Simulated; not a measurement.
Computed results, one entry a study.

```
Simulated STM of Ni(110)-(2x1)-Li, hollow site
1.0
     3.52000    0.00000    0.00000
     0.00000    4.97803    0.00000
     0.00000    0.00000   23.37732
Ni Li
10 1
Direct
  0.00000 0.00000 0.36360
  0.00000 0.50000 0.36360
  0.50000 0.25000 0.41684
  0.50000 0.75000 0.41684
  0.00000 0.99991 0.46812
  0.00000 0.50009 0.46812
  0.50000 0.25000 0.52486
  0.50000 0.75000 0.52504
  0.00000 0.99853 0.57203
  0.00000 0.50147 0.57203
  0.50000 0.25000 0.63456
# method: plane-wave DFT, PBE, built-in PAW; Tersoff-Hamann images (and 3 further levels or steps)
# program: unnamed code
# settings of one run: cutoff 420 eV, 18×12×1 k-mesh, Fermi-Dirac occupations, smearing width 0.05 eV, collinear spin, surface Ni(110)-(2x1)-Li, hollow site, biases (-0.2, -0.7, -1.5, 0.2, 0.7, 1.5) V, heights (3, 4.5) Å, PAW set soft 2, starting moments 0.7 0.7 0.7 0.7 0.7 0.7 0.7 0.7 0.7 0.7 0 μB
# cost: 6 runs, 28 min in all on 4 threads of Intel Xeon Platinum 8488C (Sapphire Rapids), shared host (the runs of this entry)
# notes: The run is spin-polarised, with a total moment of 6.56 μB a cell (absolute 7.61). The program’s warnings: xc potential rough in thin density. The in-plane cell was held at the value typed in, not relaxed.
# work function: 2.79 eV
# filled states, sample bias -0.2 V, setpoint the mean density at 3 Å: corrugation 0.30 Å, highest 1.2 Å off the nearest upper atom (Ni)
# filled states, sample bias -0.2 V, setpoint the mean density at 4.5 Å: corrugation 0.14 Å, highest 1.2 Å off the nearest upper atom (Ni)
# filled states, sample bias -0.7 V, setpoint the mean density at 3 Å: corrugation 0.32 Å, highest 1.2 Å off the nearest upper atom (Ni)
# filled states, sample bias -0.7 V, setpoint the mean density at 4.5 Å: corrugation 0.15 Å, highest 1.2 Å off the nearest upper atom (Ni)
# filled states, sample bias -1.5 V, setpoint the mean density at 3 Å: corrugation 0.31 Å, highest 1.2 Å off the nearest upper atom (Ni)
# filled states, sample bias -1.5 V, setpoint the mean density at 4.5 Å: corrugation 0.14 Å, highest 1.2 Å off the nearest upper atom (Ni)
# empty states, sample bias +0.2 V, setpoint the mean density at 3 Å: corrugation 0.46 Å, highest 1.2 Å off the nearest upper atom (Ni)
# empty states, sample bias +0.2 V, setpoint the mean density at 4.5 Å: corrugation 0.24 Å, highest 1.2 Å off the nearest upper atom (Ni)
# empty states, sample bias +0.7 V, setpoint the mean density at 3 Å: corrugation 0.45 Å, highest 1.2 Å off the nearest upper atom (Ni)
# empty states, sample bias +0.7 V, setpoint the mean density at 4.5 Å: corrugation 0.23 Å, highest 1.2 Å off the nearest upper atom (Ni)
# empty states, sample bias +1.5 V, setpoint the mean density at 3 Å: corrugation 0.52 Å, highest 1.2 Å off the nearest upper atom (Ni)
# empty states, sample bias +1.5 V, setpoint the mean density at 4.5 Å: corrugation 0.22 Å, highest 1.2 Å off the nearest upper atom (Ni)
```

[Logs are printed without paths, hosts, clocks, repeated set-up lines and the standing remarks that a program may print on its own settings, such as how far it seeks lower states.]

[Hosts, paths, dates, database ids (printed as entryN), source tags and the programs' standing remarks are cut or masked in the printed files.]
